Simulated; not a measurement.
```json
{"subject": "SiTe2 monolayer (1T): the cell at rest", "lattice_ang": [[3.7142, 0.0, -0.0], [-1.8571, 3.2166, -0.0], [-0.0, -0.0, 30.424]], "atoms": [["Si", 0.0, 0.0, 0.3287], ["Te", 0.3333, 0.6667, 0.3816], ["Te", 0.6667, 0.3333, 0.2758]], "method": "DFT LDA, scalar-relativistic, plane waves, PAW; PAW set soft_1", "program": "unnamed code", "settings_of_one_run": "cutoff 420 eV, 18×18×1 k-mesh, Methfessel-Paxton occupations, smearing width 0.2 eV, PAW set soft 1", "cost": "3 runs, 34 s in all on 8 threads of Arm Neoverse V1, shared host (the runs of this entry)", "notes": "Values taken over the cell’s volume include its vacuum. The program’s warnings: xc potential rough in thin density. Spin-orbit coupling is left out, which can matter for the heavy elements here. The PAW files were made for PBE and serve the other functionals too. The starting cell was built on a prototype and not taken from a measurement.", "results": {"space_group_after_relaxation_within_0p01_a": "P-3m1", "lattice_constant_a": "3.714 Å", "lattice_constant_b": "3.714 Å", "area_per_atom": "3.98 Å²"}}
```

[Logs are printed without paths, hosts, clocks, repeated set-up lines and the standing remarks that a program may print on its own settings, such as how far it seeks lower states.]

[Hosts, paths, dates, database ids (printed as entryN), source tags and the programs' standing remarks are cut or masked in the printed files.]
